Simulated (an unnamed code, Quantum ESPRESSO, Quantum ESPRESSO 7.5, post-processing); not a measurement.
# Gate doping of 1T-TiSSe, 1 layer

Wanted: induced charge and band edges of 1T-TiSSe, 1 layer beside a charged plate.

Main program and level: Quantum ESPRESSO 7.5; plane-wave DFT, PBE, GBRV ultrasoft pseudopotentials (geometry by the unnamed code with PAW datasets; geometry under PBE).

Report form: the programs' logs are mostly left out.

## 1. Starting point

The cell holds 3 atoms: 1 Se, 1 Ti and 1 S. Cell: a = 3.475 Å, b = 3.475 Å, c = 25.255 Å, α = 90.0°, β = 90.0°, γ = 120.0°. It derives from TiSSe. Vacuum lies along c.

This sheet is a model structure: its symmetry is held, and its stability is not tested here.

## 2. Geometry from the unnamed code

The geometry comes first, from a plane-wave PAW code, so that the later runs on this slab share one structure.

Input file input.yaml:

```yaml
crystal:
  lattice:
    - [3.475, 0.0, 0.0]
    - [-1.7375, 3.0094382782, 0.0]
    - [0.0, 0.0, 25.2548114502]
  atoms:
    - { symbol: Se, position: [0.6666666667, 0.3333333333, 0.4355605672] }
    - { symbol: Ti, position: [0.0, 0.0, 0.5047171734] }
    - { symbol: S, position: [0.3333333333, 0.6666666667, 0.5644394328] }
kpoints:
  mp_grid: { grid: [12, 12, 1] }
hamiltonian:
  xc: pbe
scf:
  occupations: { method: fermi_dirac, width: 0.05 }
  convergence: { dr2_threshold: 1.0e-08 }
efield:
  axis: 3
  dipole_correction: true
  ramp_position: 0.97
  ramp_width: 0.04
relax:
  f_tol: 0.01
  cell: { fix: [c, alpha, beta] }
output:
  write_potential: true
  write_density: true
  volumetric_format: npy
```

Run with:

```console
$ dft run input.yaml --threads 4 --pin off --max-ram 8192MiB --backend cpu --events-out ev --progress --plain --runs-dir out
```

Wall time 12 s (4 threads of Arm Neoverse V2, shared host); peak memory 0.58 GiB; 47 s of CPU time.

Relaxation path:

```csv
step,energy less that of the first step (eV),largest force component (eV/Å),pressure (GPa),volume (Å³)
1,0.0000,1.5917,-1.71,264.11
2,-0.1843,0.8126,0.60,264.23
3,-0.2169,0.1678,-0.09,264.27
4,-0.2185,0.0580,-0.02,264.29
5,-0.2186,0.0013,0.00,264.42
6*,-0.2186,0.0013,0.00,264.42
```

Relaxation steps marked * repeat the geometry before them on a plane-wave basis chosen anew for their cell, so energy and pressure can jump there.

```csv
cell as run,before,after,change
a (Å),3.475,3.477,+0.1 %
b (Å),3.475,3.477,+0.1 %
```

The atoms that moved most (Å, along periodic axes as changes of fractional coordinates times the final cell, across vacuum about the mean position):

```csv
atom,dx,dy,dz,length
S3,0.000,0.000,-0.155,0.155
Se1,0.000,0.000,0.139,0.139
Ti2,0.000,0.000,0.017,0.017
```

The relaxed structure:

```cif
data_structure
_symmetry_space_group_name_H-M 'P 1'
_symmetry_Int_Tables_number 1
_cell_length_a 3.4771
_cell_length_b 3.4771
_cell_length_c 25.2548
_cell_angle_alpha 90.000
_cell_angle_beta 90.000
_cell_angle_gamma 120.000
_cell_volume 264.42
loop_
_atom_site_label
_atom_site_type_symbol
_atom_site_fract_x
_atom_site_fract_y
_atom_site_fract_z
_atom_site_occupancy
Se1 Se 0.66667 0.33333 0.44105 1
Ti2 Ti 0.00000 0.00000 0.50537 1
S3 S 0.33333 0.66667 0.55830 1
```

Numbers from this step:

* free energy: -8874.4682 eV
* energy at zero smearing: -8874.4657 eV
* smearing term TS: 0.004855 eV
* Fermi energy: -2.154 eV
* symmetry operations: 6
* work function of the upper face: 5.494 eV
* work function of the lower face: 5.437 eV
* dipole along the normal: -0.003335 e·Å

## 3. SCF with pw.x: neutral sheet, no gate

The neutral sheet is the reference for densities and bands.

Level of this step: plane-wave DFT, PBE, GBRV ultrasoft pseudopotentials (Quantum ESPRESSO 7.5).

Input file g0.in:

```
&control
  prefix = 'g0'
  outdir = './out'
  pseudo_dir = './pseudo'
  calculation = 'scf'
  tprnfor = .true.
  tefield = .true.
  dipfield = .true.
/
&system
  ibrav = 0
  nat = 3
  ntyp = 3
  ecutwfc = 40
  ecutrho = 200
  occupations = 'smearing'
  smearing = 'fd'
  degauss = 0.004
  edir = 3
  emaxpos = 0.217659
  eopreg = 0.01
  eamp = 0.0
  nbnd = 18
/
&electrons
  conv_thr = 1e-07
  mixing_beta = 0.4
  electron_maxstep = 120
  mixing_mode = 'local-TF'
/
ATOMIC_SPECIES
  Se  78.9710  se_pbe_v1.uspp.F.UPF
  Ti  47.8670  ti_pbe_v1.4.uspp.F.UPF
  S   32.0600  s_pbe_v1.4.uspp.F.UPF
CELL_PARAMETERS angstrom
  3.47705468237144 -0.00000000000000 0.00000000000000
  -1.73852734118572 3.01121768528130 -0.00000000000000
  0.00000000000000 -0.00000000000000 25.25481145020000
ATOMIC_POSITIONS crystal
  Se  0.666666666667 0.333333333333 0.441045863141
  Ti  0.000000000000 -0.000000000000 0.505372885643
  S   0.333333333333 0.666666666667 0.558298424616
K_POINTS automatic
  12 12 1 0 0 0
```

Run with:

```console
$ OMP_NUM_THREADS=1 mpirun -n 4 pw.x -nk 4 -in g0.in > g0.out
```

This step gave:

```
free energy                          : -2547.2588 eV
energy at zero smearing              : -2547.2559 eV
Fermi energy                         : -2.390 eV
dipole along the normal              : -0.003768 e·Å
valence top, on the run's zero       : -2.050 eV
conduction bottom, on the run's zero : -2.348 eV
```

By band count these two levels touch or overlap: there is no gap, and they are no band edges.

The run needed 20 iterations to bring the estimated error under 1e-07 Ry.

## 4. Density by pp.x

plot_num = 0 writes the valence density.

Input file g0.rho.in:

```
&inputpp
  prefix = 'g0'
  outdir = './out'
  filplot = 'g0.rho.dat'
  plot_num = 0
/
```

Run with:

```console
$ OMP_NUM_THREADS=1 mpirun -n 4 pp.x -in g0.rho.in > g0.rho.out
```

Numbers from this step:

| Property | Result |
| --- | --- |
| electrons by integration | 24.00 e |

Mean over planes. Table of valence density, planar mean by z:

```csv
z (Å),"valence density, planar mean (e/Å³)"
7,1.1e-5
8,2.0e-4
9,0.00392
10,0.0800
11,0.327
12,0.349
13,1.00
14,0.403
15,0.133
16,0.00582
17,2.5e-4
18,1.0e-5
```

Valence density in the ca plane at fractional y = 0.333, with atoms of Se within 0.2 Å of it. It is the smooth field of the valence electrons, not physical close to the nuclei.

Ten steps, logarithmic in the rise over the least value, from '0' (0.0 e/Å³) to '9' (1.7 e/Å³), each cell a mean:
```
00000000000000012467877655555442100000000000
00000000000000013578778754443321100000000000
00000000000000024687978754333221000000000000
00000000000000024687878754333321000000000000
00000000000000013578887654444432100000000000
00000000000000012356776555566543100000000000
00000000000000001234555566677654210000000000
00000000000000001234445566777764210000000000
00000000000000001345665555666653210000000000
```
Columns run along c (16.0 Å, from fractional 0.16 to 0.79 of the cell), rows up along a (3.5 Å). Atoms in or near the plane, at fractional coordinates: Se at (0.44, 0.67).

## 5. Potential by pp.x

The neutral sheet's potential is written as the reference.

Input file g0.pot.in:

```
&inputpp
  prefix = 'g0'
  outdir = './out'
  filplot = 'g0.pot.dat'
  plot_num = 11
/
```

Run with:

```console
$ OMP_NUM_THREADS=1 mpirun -n 4 pp.x -in g0.pot.in > g0.pot.out
```

## 6. Bands along a path: neutral sheet, no gate

A bands run reads the converged density and follows the path given under K_POINTS.

g0.bands.in, as its differences from the input of step 3:

```diff
@@ -1,7 +1,6 @@
 &control
-  prefix = 'g0'
+  prefix = 'g0.bands'
   outdir = './out'
   pseudo_dir = './pseudo'
-  calculation = 'scf'
-  tprnfor = .true.
+  calculation = 'bands'
   tefield = .true.
@@ -42,3 +41,7 @@
   S   0.333333333333 0.666666666667 0.558298424616
-K_POINTS automatic
-  12 12 1 0 0 0
+K_POINTS crystal_b
+4
+  0.0000000000 0.0000000000 0.0000000000 14
+  0.5000000000 0.0000000000 0.0000000000 14
+  0.3333333333 0.3333333333 0.0000000000 14
+  0.0000000000 0.0000000000 0.0000000000 1
```

Run with:

```console
$ cp -r out/g0.save out/g0.bands.save
$ cp out/g0.xml out/g0.bands.xml
$ OMP_NUM_THREADS=1 mpirun -n 4 pw.x -nk 4 -in g0.bands.in > g0.bands.out
```

Read from the output:

| Property | Result |
| --- | --- |
| valence top, on the run's zero | -2.051 eV |

Band numbers count within the set of bands kept for display. Electronic bands along the path, in eV, zero at the Fermi level; # counts the bands kept:

```csv
point,#3,#4,#5,#6,#7,#8,#9,#10
Γ,-2.71,-1.53,0.34,0.34,0.42,0.42,1.01,3.53
halfway,-2.74,-2.62,-1.14,-0.93,0.34,1.42,1.55,2.74
M,-2.82,-2.73,-1.96,-1.14,0.04,1.37,1.72,3.42
halfway,-3.06,-2.72,-2.22,-2.03,0.68,1.43,1.60,2.87
K,-3.97,-2.73,-2.43,-2.30,1.07,1.37,1.52,2.85
halfway,-3.08,-2.60,-1.70,-1.14,0.69,1.22,1.70,2.68
Γ,-2.71,-1.53,0.34,0.34,0.42,0.42,1.01,3.53
```

By band count these two levels touch or overlap: there is no gap, and they are no band edges.

## 7. Ground state: charge -0.0209 e against a gate

gate = .true. adds a charged plate at zgate that balances tot_charge; a barrier (block_1 to block_2, block_height) keeps the electrons off it, and dipfield leaves the far side free of field. Negative tot_charge adds electrons. The total energies that the log prints beside a gate are not used here.

g1.in, as its differences from the input of step 3:

```diff
@@ -1,3 +1,3 @@
 &control
-  prefix = 'g0'
+  prefix = 'g1'
   outdir = './out'
@@ -8,2 +8,3 @@
   dipfield = .true.
+  gate = .true.
 /
@@ -22,2 +23,8 @@
   eamp = 0.0
+  zgate = 0.229659
+  block = .true.
+  block_1 = 0.150466
+  block_2 = 0.308852
+  block_height = 2.0
+  tot_charge = -0.0209
   nbnd = 18
@@ -29,2 +36,3 @@
   mixing_mode = 'local-TF'
+  startingpot = 'file'
 /
```

Run with:

```console
$ cp -r out/g0.save out/g1.save
$ OMP_NUM_THREADS=1 mpirun -n 4 pw.x -nk 4 -in g1.in > g1.out
```

Numbers from this step:

```
Fermi energy : -2.206 eV
```

Routines nest. By routine:

```csv
routine,calls
PWSCF,1
electrons,1
c_bands,14
cegterg,70
h_psi,429
fftw,8458
vloc_psi,429
sum_band,14
mix_rho,14
ffts,1628
newd,15
addusdens,14
sum_band:loo,14
v_of_rho,15
```

The run needed 14 iterations to bring the estimated error under 1e-07 Ry.

## 8. Valence density

Input file g1.rho.in:

```
&inputpp
  prefix = 'g1'
  outdir = './out'
  filplot = 'g1.rho.dat'
  plot_num = 0
/
```

Run with:

```console
$ OMP_NUM_THREADS=1 mpirun -n 4 pp.x -in g1.rho.in > g1.rho.out
```

This step gave:

| Quantity | Value |
| --- | --- |
| electrons by integration | 24.02 e |

The density integrates to 24.021 electrons, as the 24.02 of the input ask.

## 9. Potential by pp.x

The potential should show the barrier, the kink at the plate, the step of the dipole correction and a flat far side.

Input file g1.pot.in:

```
&inputpp
  prefix = 'g1'
  outdir = './out'
  filplot = 'g1.pot.dat'
  plot_num = 11
/
```

Run with:

```console
$ OMP_NUM_THREADS=1 mpirun -n 4 pp.x -in g1.pot.in > g1.pot.out
```

Electrostatic potential energy of an electron, with the sawtooth; zero at the Fermi level. Table of potential energy, planar mean by z:

```csv
z (Å),"potential energy, planar mean (eV)"
0.0,5.47
0.5,5.47
1.0,5.47
1.5,5.47
2.0,5.47
2.5,5.47
3.0,5.47
3.5,5.47
4.0,26.1
4.5,32.7
5.0,32.7
5.5,32.7
6.0,31.1
6.5,31.3
7.0,31.5
7.5,30.8
8.0,4.61
8.5,4.78
9.0,4.90
9.5,4.79
10.0,3.65
10.5,-1.91
11.0,-13.0
11.5,-10.0
12.0,-4.25
12.5,-11.5
13.0,-12.2
13.5,-6.99
14.0,-11.1
14.5,-5.26
15.0,2.94
15.5,4.96
16.0,5.37
16.5,5.45
17.0,5.47
17.5,5.47
18.0,5.47
18.5,5.47
19.0,5.47
19.5,5.47
20.0,5.47
20.5,5.47
21.0,5.47
21.5,5.47
22.0,5.47
22.5,5.47
23.0,5.47
23.5,5.47
24.0,5.47
24.5,5.47
25.0,5.47
```

## 10. Induced charge

Table of planar mean by z:

z (Å), planar mean (e/Å³) and a bar from the least value:
```
      5.0    0.00000 #####
      5.5    0.00000 #####
      6.0    0.00000 #####
      6.5    0.00000 #####
      7.0   -0.00001 #####
      7.5   -0.00003 ####
      8.0   -0.00002 #####
      8.5    0.00006 ######
      9.0    0.00028 ##########
      9.5    0.00076 ###################
     10.0    0.00134 ##############################
     10.5    0.00100 ########################
     11.0    0.00039 ############
     11.5    0.00031 ###########
     12.0    0.00001 #####
     12.5   -0.00027 
     13.0   -0.00014 ###
     13.5    0.00017 ########
     14.0    0.00005 ######
     14.5    0.00000 #####
     15.0    0.00000 #####
     15.5    0.00000 #####
     16.0    0.00000 #####
     16.5    0.00000 #####
     17.0    0.00000 #####
     17.5    0.00000 #####
     18.0    0.00000 #####
```

Running integral, electrons below z against z:

```csv
z (Å),"running integral, electrons below z (e/Å²)"
5,-2.3e-8
6,-3.2e-7
7,-4.7e-6
8,-3.3e-5
9,6.6e-5
10,9.2e-4
11,0.00181
12,0.00205
13,0.00189
14,0.00199
15,0.00200
16,0.00200
17,0.00200
18,0.00200
19,0.00200
20,0.00200
21,0.00200
22,0.00200
23,0.00200
24,0.00200
25,0.00200
```

## 11. Self-consistent run: charge -0.0627 e against a gate

g2.in, as its differences from the input of step 7:

```diff
@@ -1,3 +1,3 @@
 &control
-  prefix = 'g1'
+  prefix = 'g2'
   outdir = './out'
@@ -28,3 +28,3 @@
   block_height = 2.0
-  tot_charge = -0.0209
+  tot_charge = -0.0627
   nbnd = 18
```

Run with:

```console
$ cp -r out/g1.save out/g2.save
$ OMP_NUM_THREADS=1 mpirun -n 4 pw.x -nk 4 -in g2.in > g2.out
```

Numbers from this step:

```
Fermi energy : -1.877 eV
```

## 12. Valence density

Input file g2.rho.in:

```
&inputpp
  prefix = 'g2'
  outdir = './out'
  filplot = 'g2.rho.dat'
  plot_num = 0
/
```

Run with:

```console
$ OMP_NUM_THREADS=1 mpirun -n 4 pp.x -in g2.rho.in > g2.rho.out
```

Numbers from this step:

| Property | Result |
| --- | --- |
| electrons by integration | 24.06 e |

## 13. Electrostatic potential

plot_num = 11 writes the bare and Hartree potential. It leaves out exchange and correlation, which fade slowly, so it flattens close to the surface.

Input file g2.pot.in:

```
&inputpp
  prefix = 'g2'
  outdir = './out'
  filplot = 'g2.pot.dat'
  plot_num = 11
/
```

Run with:

```console
$ OMP_NUM_THREADS=1 mpirun -n 4 pp.x -in g2.pot.in > g2.pot.out
```

## 14. Band structure: charge -0.0627 e against a gate

g2.bands.in, as its differences from the input of step 6:

```diff
@@ -1,3 +1,3 @@
 &control
-  prefix = 'g0.bands'
+  prefix = 'g2.bands'
   outdir = './out'
@@ -7,2 +7,3 @@
   dipfield = .true.
+  gate = .true.
 /
@@ -21,2 +22,8 @@
   eamp = 0.0
+  zgate = 0.229659
+  block = .true.
+  block_1 = 0.150466
+  block_2 = 0.308852
+  block_height = 2.0
+  tot_charge = -0.0627
   nbnd = 18
```

Run with:

```console
$ cp -r out/g2.save out/g2.bands.save
$ cp out/g2.xml out/g2.bands.xml
$ OMP_NUM_THREADS=1 mpirun -n 4 pw.x -nk 4 -in g2.bands.in > g2.bands.out
```

This step gave:

```
valence top, on the run's zero       : -1.660 eV
conduction bottom, on the run's zero : -1.923 eV
```

Band numbers count within the set of bands kept for display. Electronic bands along the path, in eV, zero at the Fermi level; # counts the bands kept:

```csv
point,#3,#4,#5,#6,#7,#8,#9,#10
Γ,-2.79,-1.75,0.22,0.22,0.34,0.34,0.92,3.42
halfway,-2.88,-2.70,-1.33,-1.05,0.25,1.33,1.43,2.63
M,-2.94,-2.81,-2.15,-1.27,-0.05,1.29,1.64,3.32
halfway,-3.14,-2.86,-2.33,-2.21,0.58,1.35,1.51,2.77
K,-4.10,-2.86,-2.52,-2.50,1.00,1.27,1.42,2.73
halfway,-3.22,-2.70,-1.83,-1.30,0.59,1.10,1.61,2.58
Γ,-2.79,-1.75,0.22,0.22,0.34,0.34,0.92,3.42
```

By band count these two levels touch or overlap: there is no gap, and they are no band edges.

## 15. Induced charge

Planar mean against z:

z (Å), planar mean (e/Å³) and a bar from the least value:
```
      5.5    0.00000 #####
      6.0    0.00000 #####
      6.5    0.00000 #####
      7.0   -0.00001 #####
      7.5   -0.00002 #####
      8.0    0.00006 ######
      8.5    0.00035 #######
      9.0    0.00103 ############
      9.5    0.00240 #####################
     10.0    0.00385 ##############################
     10.5    0.00259 ######################
     11.0    0.00104 ############
     11.5    0.00094 ###########
     12.0   -0.00004 #####
     12.5   -0.00082 
     13.0   -0.00037 ###
     13.5    0.00053 #########
     14.0    0.00015 ######
     14.5    0.00000 #####
     15.0   -0.00001 #####
     15.5   -0.00002 #####
     16.0   -0.00001 #####
     16.5   -0.00001 #####
     17.0    0.00000 #####
     17.5    0.00000 #####
     18.0    0.00000 #####
```

Table of running integral, electrons below z by z:

```csv
z (Å),"running integral, electrons below z (e/Å²)"
6,-3.2e-7
7,-4.6e-6
8,-9.0e-6
9,4.6e-4
10,0.00306
11,0.00544
12,0.00614
13,0.00569
14,0.00601
15,0.00601
16,0.00600
17,0.00599
18,0.00599
19,0.00599
20,0.00599
21,0.00599
22,0.00599
23,0.00599
24,0.00599
25,0.00599
```

## 16. Ground state: charge -0.1255 e against a gate

g3.in, as its differences from the input of step 11:

```diff
@@ -1,3 +1,3 @@
 &control
-  prefix = 'g2'
+  prefix = 'g3'
   outdir = './out'
@@ -28,3 +28,3 @@
   block_height = 2.0
-  tot_charge = -0.0627
+  tot_charge = -0.1255
   nbnd = 18
```

Run with:

```console
$ cp -r out/g2.save out/g3.save
$ OMP_NUM_THREADS=1 mpirun -n 4 pw.x -nk 4 -in g3.in > g3.out
```

This step gave:

```
Fermi energy : -1.413 eV
```

## 17. Valence density

Input file g3.rho.in:

```
&inputpp
  prefix = 'g3'
  outdir = './out'
  filplot = 'g3.rho.dat'
  plot_num = 0
/
```

Run with:

```console
$ OMP_NUM_THREADS=1 mpirun -n 4 pp.x -in g3.rho.in > g3.rho.out
```

This step gave:

| Property | Result |
| --- | --- |
| electrons by integration | 24.13 e |

## 18. Potential by pp.x

Input file g3.pot.in:

```
&inputpp
  prefix = 'g3'
  outdir = './out'
  filplot = 'g3.pot.dat'
  plot_num = 11
/
```

Run with:

```console
$ OMP_NUM_THREADS=1 mpirun -n 4 pp.x -in g3.pot.in > g3.pot.out
```

Each curve counts from the Fermi level of its own run.

The potential energy (2.0×10¹³ electrons per cm²) oscillates, so the rows of the table below give means over windows of 1 Å about each position, cut where the curve ends. Its maxima inside the range that stand out by 2 % of the span (Å: eV): 5.5: 32.7, 11.9: -3.98, 13.4: -6.86. Its minima: 11.1: -13.9, 12.7: -13.9, 14.0: -11.2.

The runs together. The potential energy by z; means over each step:

```csv
z (Å),2.0×10¹³ electrons per cm² (eV),6.0×10¹³ electrons per cm² (eV),1.20×10¹⁴ electrons per cm² (eV)
0,5.47,5.43,5.38
1,5.47,5.43,5.38
2,5.47,5.43,5.38
3,5.47,5.43,5.38
4,21.1,21.1,21.0
5,32.7,32.6,32.6
6,31.3,28.8,25.1
7,31.4,29.2,26.0
8,9.36,7.85,5.73
9,4.86,4.05,2.95
10,2.95,2.67,2.29
11,-10.3,-10.4,-10.5
12,-6.75,-6.81,-6.90
13,-11.0,-11.1,-11.2
14,-9.14,-9.18,-9.22
15,1.88,1.84,1.79
16,5.32,5.27,5.22
17,5.47,5.42,5.37
18,5.47,5.43,5.38
19,5.47,5.43,5.38
20,5.47,5.43,5.38
21,5.47,5.43,5.38
22,5.47,5.43,5.38
23,5.47,5.43,5.38
24,5.47,5.43,5.38
25,5.47,5.43,5.38
```

## 19. Band structure: charge -0.1255 e against a gate

g3.bands.in, as its differences from the input of step 14:

```diff
@@ -1,3 +1,3 @@
 &control
-  prefix = 'g2.bands'
+  prefix = 'g3.bands'
   outdir = './out'
@@ -27,3 +27,3 @@
   block_height = 2.0
-  tot_charge = -0.0627
+  tot_charge = -0.1255
   nbnd = 18
```

Run with:

```console
$ cp -r out/g3.save out/g3.bands.save
$ cp out/g3.xml out/g3.bands.xml
$ OMP_NUM_THREADS=1 mpirun -n 4 pw.x -nk 4 -in g3.bands.in > g3.bands.out
```

Read from the output:

- valence top, on the run's zero: -1.297 eV
- conduction bottom, on the run's zero: -1.523 eV

Band numbers count within the set of bands kept for display. Electronic bands along the path, in eV, zero at the Fermi level; # counts the bands kept:

```csv
point,#3,#4,#5,#6,#7,#8,#9,#10
Γ,-2.86,-1.96,0.12,0.12,0.29,0.29,0.85,3.34
halfway,-2.99,-2.76,-1.48,-1.14,0.19,1.26,1.32,2.52
M,-3.03,-2.87,-2.31,-1.38,-0.11,1.23,1.58,3.25
halfway,-3.19,-2.99,-2.42,-2.35,0.51,1.28,1.45,2.68
K,-4.22,-2.96,-2.67,-2.59,0.95,1.19,1.34,2.64
halfway,-3.33,-2.76,-1.93,-1.45,0.52,1.01,1.54,2.49
Γ,-2.86,-1.96,0.12,0.12,0.29,0.29,0.85,3.34
```

By band count these two levels touch or overlap: there is no gap, and they are no band edges.

[end of part 1 of 2]

[Logs are printed without paths, hosts, clocks, repeated set-up lines and the standing remarks that a program may print on its own settings, such as how far it seeks lower states.]

[Hosts, paths, dates, database ids (printed as entryN), source tags and the programs' standing remarks are cut or masked in the printed files.]

[Maps of the electrostatic potential energy from the unnamed code leave out the sawtooth potential of an applied field or a dipole correction, so their vacuum need not be flat; planar profiles and work functions include it.]
